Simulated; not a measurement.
# What other settings do to the phonons of BPd3C (built on the sites of a database entry of AlPt3C)

Aim: a phonon run on BPd3C (built on the sites of a database entry of AlPt3C) at the usual settings, then tests of other inputs against it.

Program: an electronic-structure code. Level of theory: DFT PBEsol, scalar-relativistic, plane waves, PAW. Results are calculated unless marked as measured.

The structure was built from a prototype and need not be the compound's stable phase.

**1. Set-up**

The structure is cubic, space group Pm-3m (No. 221). Conventional cell: a = 4.004 Å, b = 4.004 Å, c = 4.004 Å, α = 90.00°, β = 90.00°, γ = 90.00°. B has 12 Pd at 2.83 Å nearest. Nearest to Pd lie 2 C at 2.00 Å and 8 Pd at 2.83 Å and 4 B at 2.83 Å. C has 6 Pd at 2.00 Å nearest. Farther neighbours are not listed.

**2. Modes at Γ**

The cell comes from relaxations at this level that are not shown. The zone centre comes first: it holds the modes that light can see, as far as symmetry allows. No field response is asked, since the mesh shows no gap.

Input file input.yaml:

```yaml
crystal:
  lattice:
    - [4.0038716247, 0.0, 0.0]
    - [0.0, 4.0038716247, 0.0]
    - [0.0, 0.0, 4.0038716247]
  atoms:
    - { symbol: B, position: [0.0, 0.0, 0.0] }
    - { symbol: Pd, position: [0.0, 0.5, 0.5] }
    - { symbol: Pd, position: [0.5, 0.0, 0.5] }
    - { symbol: Pd, position: [0.5, 0.5, 0.0] }
    - { symbol: C, position: [0.5, 0.5, 0.5] }
kpoints:
  mp_grid: { grid: [8, 8, 8] }
hamiltonian:
  xc: pbesol
scf:
  occupations: { method: methfessel_paxton, width: 0.15 }
output:
  eigenvalues: true
phonons:
  method: dfpt
```

Launch:

```sh
dft run input.yaml --threads 8 --pin off --max-ram 14336MiB --backend cpu --events-out ev --progress --plain --runs-dir out
```

Numbers of over 12 decimals in the logs are rounded to 6 here.

Output:

```text
zone centre: on kpoints.mp_grid the ground state, and the responses unless they are solved on pairs of k-points, stand on 125 of the mesh's 512 k-points, reduced under 8 symmetry operations, with k and −k counted as one. Each operation leaves every solved displacement unchanged or reverses it
Engine: dft, aarch64-unknown-linux-gnu
Pseudopotentials: kind: paw
Pseudopotential: B, paw, valence charge 3, recommended cutoff 420 eV (normal), B.paw
Pseudopotential: Pd, paw, valence charge 18, recommended cutoff 420 eV (normal), Pd.paw
Pseudopotential: C, paw, valence charge 4, recommended cutoff 420 eV (normal), C.paw
Functional definition: PBEsol
  exchange = pbesol_x
  correlation = pbesol_c
Crystal: 5 atoms, lattice volume = 64.186 Å³
Basis set: ecut = 420 eV, 1237 PW (Γ), exchange–correlation on 54×54×54 points (8 copies of the dense FFT grid, shifted against one another)
Bands: 37, of which v1, the nominal top of the filled ones, is band 31 counted from 1 (30 counted from 0)
Symmetry: 48 space group operations
k-points: 125 of 512 (irreducible under 8 space group operations)
Non-local potential: B, projectors of the file, l = 0: 2, l = 1: 2, l = 2: 1
Non-local potential: Pd, projectors of the file, l = 0: 2, l = 1: 2, l = 2: 2, l = 3: 1
Non-local potential: C, projectors of the file, l = 0: 2, l = 1: 2, l = 2: 1
PAW form: soft (Blöchl's): semilocal exchange-correlation on the pseudo side does not see the compensation charge
PAW frozen core: B, regenerated for the run's functional, and the local potential with it (the file was generated under x = pbe(κ = 0.804, μ = 0.219515), c = pbe(β = 0.066725))
PAW frozen core: Pd, regenerated for the run's functional, and the local potential with it (the file was generated under x = pbe(κ = 0.804, μ = 0.219515), c = pbe(β = 0.066725))
PAW frozen core: C, regenerated for the run's functional, and the local potential with it (the file was generated under x = pbe(κ = 0.804, μ = 0.219515), c = pbe(β = 0.066725))
PAW one-centre angular grid: B, 110 points (default); XC on 64 Gauss nodes
PAW one-centre angular grid: Pd, 590 points (default); XC on 64 Gauss nodes
PAW one-centre angular grid: C, 110 points (default); XC on 64 Gauss nodes
Initial density: superposition of atomic densities (neutral atoms: chi_scale 0, normalization atom), corrected by the library's trained network
Initial wavefunctions: pseudopotential atomic-orbital guess
Functional: x = pbesol(κ = 0.804, μ = 0.123457), c = pbesol(β = 0.046)
SCF iter   1: F=—  HF=-21114.768585 eV  |F-HF|=—  |Δ(HF+E_count)|=         —  Δρ=1.22e-2  dr2=1.20e-1  ethr=1.77e-3  ⟨swp⟩=5.0  Hψ=17409  notcnv=0
preconditioner: auto → Kerker (q_TF=auto, 2.705 Å⁻¹)  [metal: Δε(μ)=0.052 eV  Ē_g=7.855 eV  σ=0.150 eV  W_gap=0.28  n_scr=18 (ndim 8)  ℏωp=28.2 eV  f_vac=0.000  D(μ)=3.15/eV (n_scr^D=26)]
SCF iter   2: F=—  HF=-21114.748700 eV  |F-HF|=—  |Δ(HF+E_count)|=   1.99e-2  S|Δr|=    0.00e0  Δρ=6.81e-3  dr2=4.10e-2  ethr=1.97e-4  ⟨swp⟩=1.0  Hψ=5625  notcnv=0
SCF iter   3: F=—  HF=-21114.738739 eV  |F-HF|=—  |Δ(HF+E_count)|=   9.96e-3  S|Δr|=    0.00e0  Δρ=7.68e-4  dr2=2.60e-4  ethr=6.72e-5  ⟨swp⟩=2.0  Hψ=6342  notcnv=0
SCF iter   4: F=—  HF=-21114.738693 eV  |F-HF|=—  |Δ(HF+E_count)|=   4.59e-5  S|Δr|=    0.00e0  Δρ=2.65e-4  dr2=5.04e-5  ethr=4.27e-7  ⟨swp⟩=2.1  Hψ=6934  notcnv=0
SCF iter   5: F=—  HF=-21114.738683 eV  |F-HF|=—  |Δ(HF+E_count)|=   1.02e-5  S|Δr|=    0.00e0  Δρ=5.62e-5  dr2=1.64e-6  ethr=8.27e-8  ⟨swp⟩=2.3  Hψ=6588  notcnv=0
SCF iter   6: F=—  HF=-21114.738690 eV  |F-HF|=—  |Δ(HF+E_count)|=   6.96e-6  S|Δr|=    0.00e0  Δρ=1.49e-5  dr2=2.10e-7  ethr=2.69e-9  ⟨swp⟩=2.0  Hψ=5631  notcnv=0  defer=3
SCF iter   7: F=—  HF=-21114.738690 eV  |F-HF|=—  |Δ(HF+E_count)|=   2.01e-8  S|Δr|=    0.00e0  Δρ=3.29e-6  dr2=6.16e-9  ethr=3.44e-10  ⟨swp⟩=1.8  Hψ=5574  notcnv=0  defer=3
SCF iter   8: F=—  HF=-21114.738690 eV  |F-HF|=—  |Δ(HF+E_count)|=  2.91e-10  S|Δr|=    0.00e0  Δρ=5.56e-7  dr2=1.34e-10  ethr=1.01e-11  ⟨swp⟩=1.6  Hψ=5226  notcnv=0  defer=3
SCF iter   9: F=-21114.738690 eV  HF=-21114.738690 eV  |F-HF|=7.28e-12  |Δ(HF+E_count)|=  1.09e-11  S|Δr|=    0.00e0  Δρ=1.05e-7  dr2=7.45e-12  ethr=1.00e-12  ⟨swp⟩=9.2  Hψ=21505  notcnv=0
SCF 1 converged in 9 iterations: F = -21114.738690 eV  dr2 = 7.45e-12
  greatest PAW one-centre occupation: 0.999 electrons in one spin orbital (limit 2), on the Pd atom at site 1 (counted from 0), in its partial waves of l = 0
DFPT response loops at Γ: preconditioner auto → Kerker (q_TF=auto, 2.705 Å⁻¹) (partly filled bands, converged f_vac=0.000); β = 1.00, the filter's whole step (`scf.mixing.beta` (0.50) is not read by the response loops under this deck's `scf.mixing.preconditioner`; to damp them name `kerker` or `kerker_dos`, under which they read `scf.mixing.beta`, and type it under 1.00, their step now; both keys bind the ground state too); Broyden in place of MSR1
SCF converged after 9 iterations
Stability not checked: this state was not tested for a lower state beside it, because cold or Methfessel-Paxton smearing, or corrected tetrahedra, fill the levels in a way that the test cannot read (fill_not_monotonic; see scf.lower_state_search)
Free energy (F): -21114.738690 eV
Harris-Foulkes:  -21114.738690 eV  (|F-HF|=7.28e-12)
Internal energy: -21114.742141 eV  (E = F + TS)
E sigma→0 (E₀):  -21114.739553 eV
Entropy (-TS):   0.003451 eV (0.690 meV/atom)
Fermi energy:    16.123938 eV
--- Per-component energies (eV) ---
  E_band       = -595.536760
  E_kinetic    = 1664.957785
  E_local      = -6972.479140  (includes V_loc(G=0)·N_el)
  E_nonlocal   = 699.129394
  E_hartree    = 2867.990002
  E_xc         = -578.723481
  E_vxc        = -725.825512  (∫ρ·V_xc dr)
  E_paw        = -11224.935389  (= ΣΔE_a)
  E_vpaw       = -997.300173  (= ΣTr[D̂ρ^β])
  E_aug_tail   = 0.000637  (compensation charges beyond the density's cutoff)
  E_ewald      = -7571.625333
  E_core_change = 0.943384  (= ΣΔE_core)
  E_smearing   = 0.003451  (= −TS)
  E_closure    = -0.000000  (closes the sum)
  Σ components = -21114.738690   (vs F -21114.738690, Δ=0.00e0)
--- Band table (eV; the first three rows and the last of 125) ---
  k-point 0: bands = [... 27 lower, 15.0689, 15.0689, 15.0689, 15.2073, 16.8770, 16.8770, 16.8770, 17.0067, ... 2 higher]
  k-point 1: bands = [... 27 lower, 15.0691, 15.1081, 15.2592, 15.2592, 16.4705, 17.0806, 17.0806, 17.7518, ... 2 higher]
  k-point 2: bands = [... 27 lower, 14.8288, 15.0696, 15.7065, 15.7065, 16.6550, 17.5778, 17.5778, 18.3793, ... 2 higher]
  k-point 124: bands = [... 27 lower, 14.1610, 14.9808, 14.9808, 14.9808, 15.5653, 18.4970, 18.4970, 18.4970, ... 2 higher]
--- Phonons (Γ-DFPT): 4 representative perturbations + reference, on 125 of 512 k-points (Σ response iterations 13) ---
  k mesh reduced under 8 symmetry operations, with k and −k counted as one. Each operation leaves every solved displacement unchanged or reverses it
  ASR residual: 8.697e-5 → 0.000e0 eV/Å²; symmetrization residual: 4.546e-6 eV/Å²
  ASR residual per site (eV/Å²): 2.34e-5 8.70e-5 8.70e-5 8.70e-5 3.53e-5
  Γ frequencies (cm⁻¹): -294.90 -294.90 -294.90 -98.08 -98.08 -98.08 0.00 0.00 0.00 57.09 57.09 57.09 453.38 453.38 453.38
  non-analytic LO–TO correction: not included (Born effective charges unavailable; polar crystals: no LO–TO splitting at Γ)
```

Elapsed: 20 s, on 8 threads of Arm Neoverse V2, shared host; peak memory 1.2 GiB.

In the SCF lines HF is the Harris–Foulkes energy and dr2 the Hartree energy of the density residual, in eV; the loop may stop once dr2 is under the threshold and the program's other checks hold. Hψ counts applications of the Hamiltonian.

Numbers from this step:

* volume per atom: 12.84 Å³
* gap on the k-mesh: 0 eV
* sum-rule residual before enforcement: 8.70e-5 eV/Å²
* point group: m-3m
* highest optical mode at the zone centre (no LO-TO term): 453.4 cm⁻¹
* lowest optical zone-centre mode: -294.9 cm⁻¹

Patterns of degenerate modes are one choice out of their space. The modes at Γ (shares of kinetic energy by element, %) (negative means imaginary):

| mode | frequency (cm⁻¹) | symmetry | B % | Pd % | C % |
| --- | --- | --- | --- | --- | --- |
| 1 | -294.9 | T1u | 84 | 12 | 4 |
| 2 | -294.9 | T1u | 84 | 12 | 4 |
| 3 | -294.9 | T1u | 84 | 12 | 4 |
| 4 | -98.1 | T2u | 0 | 100 | 0 |
| 5 | -98.1 | T2u | 0 | 100 | 0 |
| 6 | -98.1 | T2u | 0 | 100 | 0 |
| 7 | 0.0 | acoustic | 3 | 93 | 4 |
| 8 | 0.0 | acoustic | 3 | 93 | 4 |
| 9 | 0.0 | acoustic | 3 | 93 | 4 |
| 10 | 57.1 | T1u | 12 | 68 | 20 |
| 11 | 57.1 | T1u | 12 | 68 | 20 |
| 12 | 57.1 | T1u | 12 | 68 | 20 |
| 13 | 453.4 | T1u | 0 | 26 | 73 |
| 14 | 453.4 | T1u | 0 | 26 | 73 |
| 15 | 453.4 | T1u | 0 | 26 | 73 |

Displacements in mode 2 (-294.9 cm⁻¹), the largest set to 1:
```
B1   1.00  0.17 -0.68
Pd2  0.04 -0.01  0.06
Pd3 -0.08  0.01  0.06
Pd4 -0.08 -0.01 -0.03
C5   0.20  0.03 -0.13
```

Displacements in mode 13 (453.4 cm⁻¹), the largest set to 1:
```
B1  -0.08  0.00  0.00
Pd2 -0.19  0.00  0.00
Pd3  0.04  0.00  0.00
Pd4  0.04  0.00  0.00
C5   1.00  0.00  0.00
```

Before it was imposed, the acoustic sum rule was missed by 8.7e-5 eV/Å². Small misses are needed for a sound result but don't prove that mesh and cutoff are converged. The lowest optical mode is imaginary, 294.9i cm⁻¹, so the energy falls along it.

**3. Phonons on a q mesh**

Stability and thermal properties need the whole zone. Linear response on a 2×2×2 q mesh gives force constants as far as a supercell of that size would.

Edit input.yaml of step 2 so:

```diff
@@ -21 +21,8 @@
   method: dfpt
+  qmesh: [2, 2, 2]
+  temperatures: { t_max: 1000, t_step: 50 }
+  qpath:
+    path:
+      - [[0.0, 0.0, 0.0], [0.0, 0.5, 0.0], [0.5, 0.5, 0.0], [0.0, 0.0, 0.0], [0.5, 0.5, 0.5], [0.0, 0.5, 0.0]]
+      - [[0.5, 0.5, 0.5], [0.5, 0.5, 0.0]]
+    npoints: 10
```

Output:

```text
[...]
Crystal: 5 atoms, lattice volume = 64.186 Å³
Basis set: ecut = 420 eV, 1237 PW (Γ), exchange–correlation on 54×54×54 points (8 copies of the dense FFT grid, shifted against one another)
Bands: 37, of which v1, the nominal top of the filled ones, is band 31 counted from 1 (30 counted from 0)
Symmetry: 48 space group operations
k-points: 35 of 512
[...]
SCF iter   1: F=—  HF=-21114.768589 eV  |F-HF|=—  |Δ(HF+E_count)|=         —  Δρ=1.22e-2  dr2=1.20e-1  ethr=1.77e-3  ⟨swp⟩=5.0  Hψ=4912  notcnv=0
[...]
SCF iter   9: F=-21114.738690 eV  HF=-21114.738690 eV  |F-HF|=1.09e-11  |Δ(HF+E_count)|=  1.09e-11  S|Δr|=    0.00e0  Δρ=1.04e-7  dr2=7.14e-12  ethr=1.00e-12  ⟨swp⟩=9.4  Hψ=6035  notcnv=0
SCF 1 converged in 9 iterations: F = -21114.738690 eV  dr2 = 7.14e-12
[...]
phonons: the bands overlap, so this run is a metal and interpolates without the dipole-dipole term. If the crystal is really an insulator or semiconductor, its LO-TO splitting is missing
NSCF: frozen V_eff on 35 k-points
WARN: eigensolver did not converge (k=4): 1 band(s) unlocked after 20 sweeps at ethr=1.36e-12 eV (storage-precision floor; scheduled 1.00e-12 eV) (lowest unlocked band 36, counted from 0; max residual 4.67e-6 eV among the unlocked bands, 4.67e-6 eV over every band; other slots of this pass that fall short are told together in one closing line; warning suppressed until the next SCF loop or pass starts)
[...]
DFPT response loops at q = (0, 0, 0) (fractional): preconditioner auto → Kerker (q_TF=auto, 2.705 Å⁻¹) (partly filled bands, converged f_vac=0.000); β = 1.00, the filter's whole step (`scf.mixing.beta` (0.50) is not read by the response loops under this deck's `scf.mixing.preconditioner`; to damp them name `kerker` or `kerker_dos`, under which they read `scf.mixing.beta`, and type it under 1.00, their step now; both keys bind the ground state too); Broyden in place of MSR1
[...]
SCF converged after 9 iterations
[...]
Free energy (F): -21114.738690 eV
[...]
Internal energy: -21114.742141 eV  (E = F + TS)
E sigma→0 (E₀):  -21114.739553 eV
Entropy (-TS):   0.003451 eV (0.690 meV/atom)
Fermi energy:    16.123938 eV
[...]
--- Band table (eV; the first three rows and the last of 35) ---
  k-point 0: bands = [... 27 lower, 15.0689, 15.0689, 15.0689, 15.2073, 16.8770, 16.8770, 16.8770, 17.0067, ... 2 higher]
  k-point 1: bands = [... 27 lower, 15.0691, 15.1081, 15.2592, 15.2592, 16.4705, 17.0806, 17.0806, 17.7518, ... 2 higher]
  k-point 2: bands = [... 27 lower, 14.8288, 15.0696, 15.7065, 15.7065, 16.6550, 17.5778, 17.5778, 18.3793, ... 2 higher]
  k-point 34: bands = [... 27 lower, 14.1610, 14.9808, 14.9808, 14.9808, 15.5653, 18.4970, 18.4970, 18.4970, ... 2 higher]
--- Phonons (Γ-DFPT): 4 representative perturbations + reference (Σ response iterations 14) ---
  ASR residual: 6.262e-5 → 0.000e0 eV/Å²; symmetrization residual: 4.958e-6 eV/Å²
  ASR residual per site (eV/Å²): 1.85e-5 6.26e-5 6.26e-5 6.26e-5 2.98e-5
[...]
--- Phonons (arbitrary-q DFPT): 4 irreducible q on the 2×2×2 mesh ---
  q = [0.0000, 0.0000, 0.0000] (star 1, of the zone-centre solve; hermiticity 5.14e-7, symmetrization 1.16e-12): -294.90 -294.90 -294.90 -98.08 -98.08 -98.08 -0.00 -0.00 0.00 57.09 57.09 57.09 453.38 453.38 453.38
  q = [0.0000, 0.0000, -0.5000] (star 3, 9 solved perturbations in 975 linear systems a pass and spin channel, the states on 125 of 512 k-point pairs; hermiticity 4.79e-7, symmetrization 5.40e-12): -280.51 -280.51 -161.07 -126.96 -103.05 -103.05 -102.56 -79.90 -79.90 99.92 99.92 219.64 458.88 458.88 688.29
[...]
sum rule: each row above includes the acoustic sum rule's correction from the zone centre's row sums; it moved no ω² by more than (0.82 cm⁻¹)²
  mesh force constants: q→R imaginary residual 3.77e-18; ASR residual 6.262e-5 → 0.000e0 eV/Å²; symmetrization residual 2.842e-14 eV/Å²
  interpolated dispersion: 62 rows × 15 modes
  density of states and harmonic sums: on the 16×16×16 q-mesh, interpolated from the force constants of a 2×2×2 supercell (no non-analytic term)
  largest difference from the sums on the solved wave vectors: F 5.22e-3 eV, S 6.56e-6 and C_V 1.29e-5 eV/K
  zero-point energy: 0.143847 eV/cell   skipped modes (ω ≤ 0): 1390, of them read as no rigid motion or as one in doubt: 1387 (8.514e0 modes/cell left out, lowest -294.90 cm⁻¹)   left out of the sums: 5.68e-1 of the cell's modes: C_V's classical limit lies that fraction below 3 k_B per atom; for a crystal, a wire or a layer, F and S can be off by more, and a phonons.interpolated_qmesh denser along its periods is the remedy for the sampling
```

The job ended after 91 s (8 threads; peak memory 1.1 GiB; 11 min of CPU time).

This step gave:

| Property | Result |
| --- | --- |
| sum-rule residual before enforcement | 6.26e-5 eV/Å² |
| lowest frequency on the path | -294.9 cm⁻¹ |
| highest frequency on the path or at a solved wavevector | 712.0 cm⁻¹ |
| lowest mode on the q mesh (acoustic modes at Γ apart) | -294.9 cm⁻¹ |

Frequencies (cm⁻¹) solved at each irreducible wavevector; negative means imaginary. Frequencies by wavevector, by row:

| q in reciprocal lattice units | star | mode 1 | mode 2 | mode 3 | mode 4 | mode 13 | mode 14 | mode 15 |
| --- | --- | --- | --- | --- | --- | --- | --- | --- |
| 0 0 0 | 1 | -294.9 | -294.9 | -294.9 | -98.1 | 453.4 | 453.4 | 453.4 |
| 0 0 -0.5 | 3 | -280.5 | -280.5 | -161.1 | -127 | 458.9 | 458.9 | 688.3 |
| 0 -0.5 -0.5 | 3 | -272.5 | -237.6 | -237.6 | -135.1 | 466.3 | 704.4 | 704.4 |
| -0.5 -0.5 -0.5 | 1 | -252.9 | -252.9 | -252.9 | -119.2 | 712 | 712 | 712 |

Symmetry leaves 4 wavevectors to solve. The lowest mode among them, the acoustic zeros apart, lies at Γ and is imaginary, 294.9i cm⁻¹, so the energy falls along it.

(Continued in part 2 of 2.)

[Logs are printed without paths, hosts, clocks, repeated set-up lines and the standing remarks that a program may print on its own settings, such as how far it seeks lower states.]

[Hosts, paths, dates, database ids (printed as entryN), source tags and the programs' standing remarks are cut or masked in the printed files.]
